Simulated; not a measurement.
**Quasiparticle gap of PtSe2/PtSe2 (1T bilayer)**

Wanted: the gap of PtSe2/PtSe2 (1T bilayer) with a many-body correction, and the time that it takes.

Main program and level: unnamed code; PBE, then G0W0 on it, plane waves, PAW.

## Step 1: The starting structure

The cell holds 6 atoms: 2 Pt and 4 Se. Its edges and angles: a = 3.750 Å, b = 3.750 Å, c = 43.900 Å, α = 90.0°, β = 90.0°, γ = 120.0°. It derives from Pt1Se2. Regions: layer 1 (PtSe2), 3 atoms (1 Pt and 2 Se); layer 2 (PtSe2), 3 atoms (1 Pt and 2 Se). Vacuum lies along c.

The start is a generated structure, not a measured one. At the settings of the band run the largest force is still 0.10 eV/Å. Spin-orbit coupling is left out unless a step names it. The Coulomb interaction is cut off across the vacuum.

## Step 2: Relaxing the structure

The structure is relaxed first.

This step: DFT, PBE-D3(BJ), plane waves, PAW; PAW set soft_1.

input.yaml reads:

```yaml
crystal:
  lattice:
    - [3.75, 0.0, 0.0]
    - [-1.875, 3.2475952642, 0.0]
    - [0.0, 0.0, 43.9]
  atoms:
    - { symbol: Pt, position: [0.0, 0.0, 0.4348519362] }
    - { symbol: Se, position: [0.3333333333, 0.6666666667, 0.4646924829] }
    - { symbol: Se, position: [0.6666666667, 0.3333333333, 0.4050113895] }
    - { symbol: Pt, position: [0.3333333333, 0.6666666667, 0.5651480638] }
    - { symbol: Se, position: [0.6666666667, 0.3333333333, 0.5949886105] }
    - { symbol: Se, position: [0.0, 0.0, 0.5353075171] }
  periodic: [true, true, false]
kpoints:
  mp_grid: { grid: [6, 6, 1] }
hamiltonian:
  xc: pbe
  dispersion: d3bj
  pseudopotentials: { kind: paw, paw: { folder: soft_1 } }
scf:
  occupations: { method: fermi_dirac, width: 0.02 }
relax:
  f_tol: 0.01
  max_steps: 100
  cell: {}
```

On the command line:

```bash
dft run input.yaml --threads 3 --pin off --max-ram 92160MiB --backend cuda --events-out ev --progress --plain --runs-dir out --devices 1 --max-vram 13GiB
```

Numbers of over 12 decimals in the logs are rounded to 6 here.

Log:

```text
GPUs: using 1 of 1 available (devices: 1).
Engine: dft, x86_64-unknown-linux-gnu
Pseudopotentials: kind: paw
Pseudopotential: Pt, paw, valence charge 18, recommended cutoff 420 eV (normal), soft_1/Pt.paw
Pseudopotential: Se, paw, valence charge 16, recommended cutoff 420 eV (normal), soft_1/Se.paw
Functional definition: PBE
  parameter kappa = 0.804
  parameter beta = 0.066725
  exchange = pbe_x(kappa = kappa, mu = beta*pi^2/3)
  correlation = pbe_c(beta = beta)
device memory: the entry about to start is reckoned to put 4.8 GiB on a device that reports 63.1 GiB free (of which the cap on the GPU budget leaves the run 13.0 GiB)
GPU FFT provider: cuFFT
GPU libraries: cuBLAS 13.8.2, cuFFT 12.4.0, cuSOLVER 12.3.4
Crystal: 6 atoms, lattice volume = 534.635 Å³
Basis set: ecut = 420 eV, 10527 PW (Γ), exchange–correlation on 54×54×600 points (8 copies of the dense FFT grid, shifted against one another)
Bands: 60, of which v1, the nominal top of the filled ones, is band 50 counted from 1 (49 counted from 0)
Symmetry: 12 space group operations
Space group: P-3m1 (ITA 164), of the structure as read, at distance tolerance 8.1e-5 Å
k-points: 7 of 36
Non-local potential: Pt, projectors of the file, l = 0: 3, l = 1: 2, l = 2: 2, l = 3: 1
Non-local potential: Se, projectors of the file, l = 0: 2, l = 1: 2, l = 2: 3, l = 3: 1
PAW form: soft (Blöchl's): semilocal exchange-correlation on the pseudo side does not see the compensation charge
PAW one-centre angular grid: Pt, 590 points (default); XC on 64 Gauss nodes
PAW one-centre angular grid: Se, 590 points (default); XC on 64 Gauss nodes
Initial density: superposition of atomic densities (neutral atoms: chi_scale 0, normalization atom)
Initial wavefunctions: pseudopotential atomic-orbital guess
GPU buffer pool allocated for 218700 grid points (all kernels)
GPU transforms: local potential and band sums: pruned to the plane-wave sphere, on 25×25×300
Functional: x = pbe(κ = 0.804, μ = 0.219515), c = pbe(β = 0.066725)
SCF iter   1: F=—  HF=-46931.826275 eV  |F-HF|=—  |Δ(HF+E_count)|=         —  Δρ=3.90e-2  dr2=9.05e0  ethr=3.10e-3  ⟨swp⟩=13.4  Hψ=2168  notcnv=0
preconditioner: auto → Resta (q_TF=auto, 2.063 Å⁻¹)  ε∞=2.3  [insulator: Δε(μ)=1.371 eV  Ē_g=9.337 eV  σ=0.020 eV  W_gap=1.00  n_scr=94 (ndim 8)  ℏωp=10.7 eV  f_vac=0.730  D(μ)=0.00/eV (n_scr^D=0)  ε∞_Penn≈2.3  vacuum switching on, ρ_ref=6.3e-3 e/Å³]
SCF iter   2: F=—  HF=-46931.221094 eV  |F-HF|=—  |Δ(HF+E_count)|=   6.05e-1  Δρ=2.24e-2  dr2=5.32e0  ethr=3.10e-3  ⟨swp⟩=4.1  Hψ=1037  notcnv=0  defer=42
SCF iter   3: F=—  HF=-46930.248509 eV  |F-HF|=—  |Δ(HF+E_count)|=   9.73e-1  Δρ=9.11e-3  dr2=1.88e-1  ethr=3.10e-3  ⟨swp⟩=3.0  Hψ=772  notcnv=0  defer=30
SCF iter   4: F=—  HF=-46930.223411 eV  |F-HF|=—  |Δ(HF+E_count)|=   2.51e-2  Δρ=1.69e-3  dr2=1.31e-1  ethr=1.88e-4  ⟨swp⟩=3.4  Hψ=812  notcnv=0  defer=38
SCF iter   5: F=—  HF=-46930.215305 eV  |F-HF|=—  |Δ(HF+E_count)|=   8.11e-3  Δρ=9.05e-4  dr2=3.44e-2  ethr=1.31e-4  ⟨swp⟩=3.3  Hψ=632  notcnv=0  defer=38
SCF iter   6: F=—  HF=-46930.212872 eV  |F-HF|=—  |Δ(HF+E_count)|=   2.43e-3  Δρ=3.41e-4  dr2=1.50e-3  ethr=3.44e-5  ⟨swp⟩=3.0  Hψ=622  notcnv=0  defer=38
SCF iter   7: F=—  HF=-46930.213019 eV  |F-HF|=—  |Δ(HF+E_count)|=   1.47e-4  Δρ=1.32e-4  dr2=5.32e-4  ethr=1.50e-6  ⟨swp⟩=2.4  Hψ=543  notcnv=0  defer=38
SCF iter   8: F=—  HF=-46930.212674 eV  |F-HF|=—  |Δ(HF+E_count)|=   3.45e-4  Δρ=2.48e-5  dr2=1.16e-5  ethr=5.32e-7  ⟨swp⟩=2.6  Hψ=560  notcnv=0  defer=38
SCF iter   9: F=—  HF=-46930.212993 eV  |F-HF|=—  |Δ(HF+E_count)|=   3.19e-4  Δρ=8.57e-6  dr2=5.11e-7  ethr=1.16e-8  ⟨swp⟩=3.6  Hψ=920  notcnv=0  defer=38
SCF iter  10: F=-46930.212993 eV  HF=-46930.212993 eV  |F-HF|=4.20e-8  |Δ(HF+E_count)|=   2.40e-7  Δρ=1.75e-6  dr2=3.51e-8  ethr=1.00e-10  ⟨swp⟩=7.0  Hψ=1902  notcnv=0
SCF 1 converged in 10 iterations: F = -46930.212993 eV  dr2 = 3.51e-8
  greatest PAW one-centre occupation: 1.000 electrons in one spin orbital (limit 2), on the Pt atom at site 3 (counted from 0), in its partial waves of l = 0
relax step   1: F+E_penalty+E_count = -46930.21299326 eV  Δ(F+E_penalty+E_count) = +0.000e0 eV  max|allowed force component| = 9.485e-2 eV/Å  Δτ_max = 0.0000 Å  P = -2.723 N/m  Ω = 534.635 Å³  fix = [c, alpha, beta]  reactions: c -0.000 N/m  (10 SCF iters, dr2 threshold 1.00e-7 eV, accepted)
[...]
relax step   2: F+E_penalty+E_count = -46930.22435627 eV  Δ(F+E_penalty+E_count) = -1.136e-2 eV  max|allowed force component| = 1.124e-1 eV/Å  Δτ_max = 0.1914 Å  P = +0.933 N/m  Ω = 519.415 Å³  energy of the carried Pulay correction = +9.268e-4 eV  fix = [c, alpha, beta]  reactions: c +0.000 N/m  (10 SCF iters, dr2 threshold 6.00e-7 eV, accepted)
[...]
relax step   3: F+E_penalty+E_count = -46930.23269981 eV  Δ(F+E_penalty+E_count) = -8.344e-3 eV  max|allowed force component| = 1.604e-1 eV/Å  Δτ_max = 0.1775 Å  P = +1.262 N/m  Ω = 518.644 Å³  energy of the carried Pulay correction = +9.745e-4 eV  fix = [c, alpha, beta]  reactions: c +0.000 N/m  (10 SCF iters, dr2 threshold 6.00e-7 eV, accepted)
[...]
relax step   4: F+E_penalty+E_count = -46930.24005127 eV  Δ(F+E_penalty+E_count) = -7.351e-3 eV  max|allowed force component| = 8.508e-2 eV/Å  Δτ_max = 0.0585 Å  P = -0.217 N/m  Ω = 521.677 Å³  energy of the carried Pulay correction = +7.874e-4 eV  fix = [c, alpha, beta]  reactions: c -0.000 N/m  (8 SCF iters, dr2 threshold 6.00e-7 eV, accepted)
[...]
relax step   5: F+E_penalty+E_count = -46930.24076032 eV  Δ(F+E_penalty+E_count) = -7.090e-4 eV  max|allowed force component| = 7.303e-2 eV/Å  Δτ_max = 0.0501 Å  P = +0.237 N/m  Ω = 523.996 Å³  energy of the carried Pulay correction = +6.450e-4 eV  fix = [c, alpha, beta]  reactions: c +0.000 N/m  (8 SCF iters, dr2 threshold 4.52e-7 eV, accepted)
[...]
relax step   6: F+E_penalty+E_count = -46930.24175872 eV  Δ(F+E_penalty+E_count) = -9.984e-4 eV  max|allowed force component| = 2.391e-3 eV/Å  Δτ_max = 0.0119 Å  P = -0.004 N/m  Ω = 523.202 Å³  energy of the carried Pulay correction = +6.937e-4 eV  fix = [c, alpha, beta]  reactions: c -0.000 N/m  (6 SCF iters, dr2 threshold 3.33e-7 eV, accepted)
[...]
relax step   7: F+E_penalty+E_count = -46930.24103949 eV  Δ(F+E_penalty+E_count) = +7.192e-4 eV  max|allowed force component| = 2.620e-3 eV/Å  Δτ_max = 0.0000 Å  P = -0.002 N/m  Ω = 523.202 Å³  fix = [c, alpha, beta]  reactions: c -0.000 N/m  stress off target by 1.85e-3 N/m on what of the cell is left free  SCF on the basis re-selected at this cell (its energy is not comparable with the rows above)  (8 SCF iters)
basis re-selected at this cell: Δ(F+E_penalty+E_count) = +7.192e-4 eV, ΔP = +0.002 N/m vs the last step (what re-selecting the basis moved, of the pressure what is left beyond the Pulay correction that the steps carried, after the strain that the cell walked since its last selection, with what the two solves' SCF thresholds leave and, on support functions, any second-order correction that the steps lacked; it is no measure of the basis error at this ecutwfc). The dense FFT grid was sized anew with the basis: this SCF ran on 25×25×300 points, the steps before it on 27×27×300, so part of this shift can come from that change (see relax.cell in the input reference). [rest of the remark cut]
SCF converged after 8 iterations
Free energy (F): -46930.241039 eV
Harris-Foulkes:  -46930.241039 eV  (|F-HF|=3.93e-10)
Internal energy: -46930.241039 eV  (E = F + TS)
E sigma→0 (E₀):  -46930.241039 eV
Fermi energy:    -4.746759 eV
--- Per-component energies (eV) ---
  E_band       = -3696.926948
  E_kinetic    = 1633.750828
  E_local      = -585754.888702  (includes V_loc(G=0)·N_el)
  E_nonlocal   = -1008.897680
  E_hartree    = 291863.510073
  E_xc         = -804.756306
  E_vxc        = -903.872245  (∫ρ·V_xc dr)
  E_paw        = -27488.933398  (= ΣΔE_a)
  E_vpaw       = -1390.039510  (= ΣTr[D̂ρ^β])
  E_aug_tail   = 0.000766  (compensation charges beyond the density's cutoff)
  E_ewald      = 274632.152303
  E_disp       = -2.178923  (pairwise vdW)
  E_smearing   = -0.000000  (= −TS)
  E_closure    = 0.000000  (closes the sum)
  Σ components = -46930.241039   (vs F -46930.241039, Δ=0.00e0)
--- Forces (eV/Å), atoms counted from 1 ---
  atom   1  Pt    -0.00000000    -0.00000000     0.00086275
  atom   2  Se    -0.00000000    -0.00000000    -0.00012017
  atom   3  Se     0.00000000     0.00000000    -0.00261970
  atom   4  Pt     0.00000000     0.00000000    -0.00086275
  atom   5  Se    -0.00000000    -0.00000000     0.00261970
  atom   6  Se     0.00000000     0.00000000     0.00012017
  max |Σ_I F_I| component: 5.78e-19 eV/Å
--- 2D stress c σ (N/m, compression-positive) ---
       -0.001850       0.000000      -0.000000
        0.000000      -0.001850       0.000000
       -0.000000       0.000000      -0.000000
  P = ½ c Tr σ = -0.0018 N/m
--- Band table (eV; the first three rows and the last of 7) ---
  k-point 0: bands = [... 46 lower, -5.7699, -5.6287, -5.6287, -5.5011, -2.7966, -2.7966, -2.6679, -2.6679, ... 6 higher]
  k-point 1: bands = [... 46 lower, -5.8689, -5.8481, -5.6820, -5.2331, -4.0937, -3.7967, -3.1566, -2.9430, ... 6 higher]
  k-point 2: bands = [... 46 lower, -6.6057, -6.4913, -6.4478, -6.0830, -4.1533, -3.4445, -3.2588, -2.9467, ... 6 higher]
  k-point 6: bands = [... 46 lower, -6.7206, -6.6169, -6.6158, -6.6158, -4.2808, -3.9191, -3.9191, -3.5490, ... 6 higher]
  ° read free of the cell's end (the report's vacuum.weakly_bound_levels)
--- Relaxed structure (6 steps of the walk, 6 accepted, 1 SCFs on fresh bases) ---
  F+E_penalty+E_count = -46930.24103949 eV   max|allowed force component| = 2.620e-3 eV/Å   (the final SCF, on the basis selected at the relaxed cell)
  cell:  # Å, volume = 523.2024 Å³
    - [3.709687, 0.0, 0]
    - [-1.854844, 3.212683, 0]
    - [0, 0, 43.9]
  atoms:
    - { symbol: Pt, position: [3.3027230644979703e-18, 9.436351612851325e-19, 0.436738] }
    - { symbol: Se, position: [0.333333, 0.666667, 0.466751] }
    - { symbol: Se, position: [0.666667, 0.333333, 0.406527] }
    - { symbol: Pt, position: [0.333333, 0.666667, 0.563262] }
    - { symbol: Se, position: [0.666667, 0.333333, 0.593473] }
    - { symbol: Se, position: [-3.604723786712753e-18, -1.0299210819179349e-18, 0.533249] }
```

Run time: 19 s. Hardware: 1 × NVIDIA H100 80GB HBM3 (shared by 6 runs) with 3 threads of AMD EPYC 7R13 (Zen 3), shared host; peak memory 1.1 GiB; 30 s of CPU time.

The steps of the relaxation:

| step | energy less that of the first step (eV) | largest force component (eV/Å) | volume (Å³) |
| --- | --- | --- | --- |
| 1 | 0.0000 | 0.0948 | 534.64 |
| 2 | -0.0114 | 0.1124 | 519.42 |
| 3 | -0.0197 | 0.1604 | 518.64 |
| 4 | -0.0271 | 0.0851 | 521.68 |
| 5 | -0.0278 | 0.0730 | 524.00 |
| 6 | -0.0288 | 0.0024 | 523.20 |
| 7* | -0.0280 | 0.0026 | 523.20 |

Relaxation steps marked * repeat the geometry before them on a plane-wave basis chosen anew for their cell, so energy and pressure can jump there.

The run keeps the 12 symmetry operations that it works with, so distortions that break them were not tested.

| cell as run | before | after | change |
| --- | --- | --- | --- |
| a (Å) | 3.750 | 3.710 | -1.1 % |
| b (Å) | 3.750 | 3.710 | -1.1 % |

The atoms that moved most (Å, along periodic axes as changes of fractional coordinates times the final cell, across vacuum about the mean position):

| atom | dx | dy | dz | length |
| --- | --- | --- | --- | --- |
| Se2 | 0.000 | 0.000 | 0.090 | 0.090 |
| Se6 | 0.000 | 0.000 | -0.090 | 0.090 |
| Pt1 | 0.000 | 0.000 | 0.083 | 0.083 |
| Pt4 | 0.000 | 0.000 | -0.083 | 0.083 |
| Se5 | 0.000 | 0.000 | -0.067 | 0.067 |
| Se3 | 0.000 | 0.000 | 0.067 | 0.067 |

Final coordinates:

```xyz
6
Lattice="3.7097 0.0000 0.0000 -1.8548 3.2127 0.0000 0.0000 0.0000 43.9000" Properties=species:S:1:pos:R:3
Pt    0.0000    0.0000   19.1728
Se    0.0000    2.1418   20.4904
Se    1.8548    1.0709   17.8465
Pt    0.0000    2.1418   24.7272
Se    1.8548    1.0709   26.0535
Se    0.0000    0.0000   23.4096
```

The program's warnings for this run: band table not solved further.

## Step 3: The PBE band structure

Levels along a band path and on the mesh show where this functional puts the band edges.

This step: DFT, PBE, plane waves, PAW; PAW set soft_1.

The cell differs from the one that the last finished run ended in (c 43.900 → 39.600 Å).

input.yaml reads:

```yaml
crystal:
  lattice:
    - [3.7096870707, 0.0, 0.0]
    - [-1.8548435354, 3.2126832433, 0.0]
    - [0.0, 0.0, 39.6]
  atoms:
    - { symbol: Pt, position: [0.0, 0.0, 0.4298689117] }
    - { symbol: Se, position: [0.3333333333, 0.6666666667, 0.4631409329] }
    - { symbol: Se, position: [0.6666666667, 0.3333333333, 0.3963767553] }
    - { symbol: Pt, position: [0.3333333333, 0.6666666667, 0.5701310883] }
    - { symbol: Se, position: [0.6666666667, 0.3333333333, 0.6036232447] }
    - { symbol: Se, position: [0.0, 0.0, 0.5368590671] }
  periodic: [true, true, false]
kpoints:
  mp_grid: { grid: [6, 6, 1] }
  band_path:
    path:
      - [0, 0, 0]
      - [0.5, 0, 0]
      - [0.3333333333333, 0.3333333333333, 0]
      - [0, 0, 0]
    npoints: 10
hamiltonian:
  xc: pbe
  pseudopotentials: { kind: paw, paw: { folder: soft_1 } }
scf:
  occupations: { method: fermi_dirac, width: 0.02 }
  n_extra_bands: 6
output:
  eigenvalues: true
  forces: true
  stress: true
  write_density: true
  write_potential: true
  elf: true
  volumetric_format: npy
```

Log:

```text
[...]
GPUs: using 1 of 1 available (devices: 1).
[...]
GPU FFT provider: cuFFT
GPU libraries: cuBLAS 13.8.2, cuFFT 12.4.0, cuSOLVER 12.3.4
Crystal: 6 atoms, lattice volume = 471.955 Å³
Basis set: ecut = 420 eV, 9289 PW (Γ), exchange–correlation on 50×50×540 points (8 copies of the dense FFT grid, shifted against one another)
Bands: 56, of which v1, the nominal top of the filled ones, is band 50 counted from 1 (49 counted from 0)
Symmetry: 12 space group operations
[...]
k-points: 7 of 36
[...]
GPU buffer pool allocated for 168750 grid points (all kernels)
[...]
SCF iter   1: F=—  HF=-46929.670031 eV  |F-HF|=—  |Δ(HF+E_count)|=         —  Δρ=4.14e-2  dr2=8.88e0  ethr=3.10e-3  ⟨swp⟩=13.0  Hψ=2031  notcnv=0
[...]
SCF iter  11: F=-46928.062124 eV  HF=-46928.062124 eV  |F-HF|=1.13e-9  |Δ(HF+E_count)|=   9.32e-8  Δρ=8.39e-7  dr2=1.50e-8  ethr=1.00e-10  ⟨swp⟩=25.9  Hψ=4151  notcnv=0
SCF 1 converged in 11 iterations: F = -46928.062124 eV  dr2 = 1.50e-8
[...]
NSCF: frozen V_eff on 31 k-points
WARN: The input density's exchange-correlation potential varies sharply where the density is thin. Do not read a vacuum level from v_tot or v_xc, or from such a field of the output density. On a cell that repeats whose density bears no net charge and no dipole along the vacuum's axis use v_es (v_loc + v_h of the components); under efield.dipole_correction with no amplitude use v_es + v_field, which holds any external [...]
SCF converged after 11 iterations
Free energy (F): -46928.062124 eV
[...]
Internal energy: -46928.062124 eV  (E = F + TS)
E sigma→0 (E₀):  -46928.062124 eV
Fermi energy:    -4.746768 eV
[...]
--- Forces (eV/Å), atoms counted from 1 ---
  atom   1  Pt    -0.00000000    -0.00000000    -0.08289178
  atom   2  Se     0.00000000    -0.00000000    -0.04586802
  atom   3  Se    -0.00000000    -0.00000000    -0.10272771
  atom   4  Pt     0.00000000     0.00000000     0.08289178
  atom   5  Se     0.00000000     0.00000000     0.10272771
  atom   6  Se    -0.00000000     0.00000000     0.04586802
  max |Σ_I F_I| component: 6.94e-18 eV/Å
--- 2D stress c σ (N/m, compression-positive) ---
        3.005509      -0.000000       0.000000
       -0.000000       3.005509       0.000000
        0.000000       0.000000       0.000000
  P = ½ c Tr σ = 3.0055 N/m
--- Band table (eV; the first three rows and the last of 7) ---
  k-point 0: bands = [... 46 lower, -5.7699, -5.6287, -5.6287, -5.5012, -2.7966, -2.7966, -2.6679, -2.6679, ... 2 higher]
  k-point 1: bands = [... 46 lower, -5.8689, -5.8481, -5.6820, -5.2331, -4.0937, -3.7967, -3.1566, -2.9430, ... 2 higher]
  k-point 2: bands = [... 46 lower, -6.6057, -6.4913, -6.4478, -6.0830, -4.1533, -3.4445, -3.2588, -2.9467, ... 2 higher]
  k-point 6: bands = [... 46 lower, -6.7206, -6.6169, -6.6158, -6.6158, -4.2808, -3.9191, -3.9191, -3.5490, ... 2 higher]
```

The job ended after 6 s (1 × NVIDIA H100 80GB HBM3 (shared by 6 runs) with 3 threads; peak memory 1.1 GiB).

Numbers from this step:

- filled bands: 50
- gap: 0.6581 eV
- valence top at: k = (0.067, 0.067, 0.000)
- conduction bottom at: k = (0.250, 0.000, 0.000)
- least direct gap: 1.103 eV
- cell height: 39.6 Å
- thickness between outer atoms: 8.207 Å
- ionisation potential (top face): 5.137 eV
- electron affinity (top face): 4.478 eV

Over mesh and path the gap is 0.658 eV, from k = (0.067, 0.067, 0.000) to k = (0.250, 0.000, 0.000). The least direct gap found is 1.103 eV, at k = (0.200, 0.000, 0.000). On the 6×6×1 mesh alone the same run gives 0.952 eV, so that mesh misses an edge of PBE: 0.952 − 0.658 = +0.294 eV. The program's warnings for this run: xc potential rough in thin density.

The electronic bands at the labelled points (eV, zero at the top of the highest nominally filled band):

| point | band 47 | band 48 | band 49 | band 50 | band 51 | band 52 | band 53 | band 54 |
| --- | --- | --- | --- | --- | --- | --- | --- | --- |
| Γ | -0.63 | -0.49 | -0.49 | -0.36 | 2.34 | 2.34 | 2.47 | 2.47 |
| halfway | -0.99 | -0.97 | -0.82 | -0.59 | 0.66 | 1.37 | 1.86 | 2.12 |
| M | -2.45 | -2.27 | -2.23 | -1.77 | 1.60 | 1.96 | 2.15 | 2.32 |
| halfway | -1.92 | -1.63 | -1.57 | -1.45 | 1.12 | 1.32 | 1.77 | 1.90 |
| K | -1.58 | -1.48 | -1.48 | -1.48 | 0.86 | 1.22 | 1.22 | 1.59 |
| halfway | -1.41 | -1.10 | -0.71 | -0.49 | 0.97 | 1.14 | 1.37 | 1.79 |
| Γ | -0.63 | -0.49 | -0.49 | -0.36 | 2.34 | 2.34 | 2.47 | 2.47 |

Electrostatic potential energy in the ca plane at fractional y = 0.000, with atoms of Pt and Se within 0.2 Å of it. With pseudopotentials it is smooth inside the atoms' cores, unlike the true potential.

Ten even steps from '0' (-44 eV) to '9' (0 eV), each cell a mean:
```
99999999999999999999971000179999975896589999
99999999999999999999985101489999985444789999
99999999999999999999988666889999998777888999
99999999999999999998888888888899999998888888
99999999999999999998778999877899999998877777
99999999999999999998888999888899999998877888
99999999999999999999888878888999999888888888
99999999999999999999987323689999987556889999
99999999999999999999983000279999975674689999
99999999999999999999970000079999965997489999
```
Columns run along c (16.0 Å, from fractional 0.21 to 0.62 of the cell; values clipped at the 3rd and 97th percentile), rows up along a (3.7 Å). Atoms in or near the plane, at fractional coordinates: Pt at (0.43, 0.00), Se at (0.54, 0.00).

ELF in the ca plane at fractional y = 0.000, with atoms of Pt and Se within 0.2 Å of it. It is the smooth field of the valence electrons, not physical close to the nuclei.

Ten even steps from '0' (0.00) to '9' (0.88), each cell a mean:
```
00000000000000000001235666532101799425741000
00000000000000000011233565332100499878731111
00000000000000001234443333344420157777432344
00000000000000012466665323466651013443333467
00000000000000024677765212567763000122333578
00000000000000013577765322567762001223333477
00000000000000001355654323456531035665322356
00000000000000000122333454333210378888632222
00000000000000000001234566432101699657741000
00000000000000000001246666642002898314641000
```
Columns run along c (16.0 Å, from fractional 0.21 to 0.62 of the cell), rows up along a (3.7 Å). Atoms in or near the plane, at fractional coordinates: Pt at (0.43, 0.00), Se at (0.54, 0.00).

[end of part 1 of 2]

[Paths, hosts, dates, memory and timing lines, banners, echoed tables and standing remarks are left out of the program output.]

[Logs are printed without paths, hosts, clocks, repeated set-up lines and the standing remarks that a program may print on its own settings, such as how far it seeks lower states.]

[Runs of the session that timed out or met a known fault of the program may be left out.]

[Cells called generated may have been cut or substituted from an entry of the Crystallography Open Database or the Materials Project.]

[Hosts, paths, dates, database ids (printed as entryN), source tags and the programs' standing remarks are cut or masked in the printed files.]
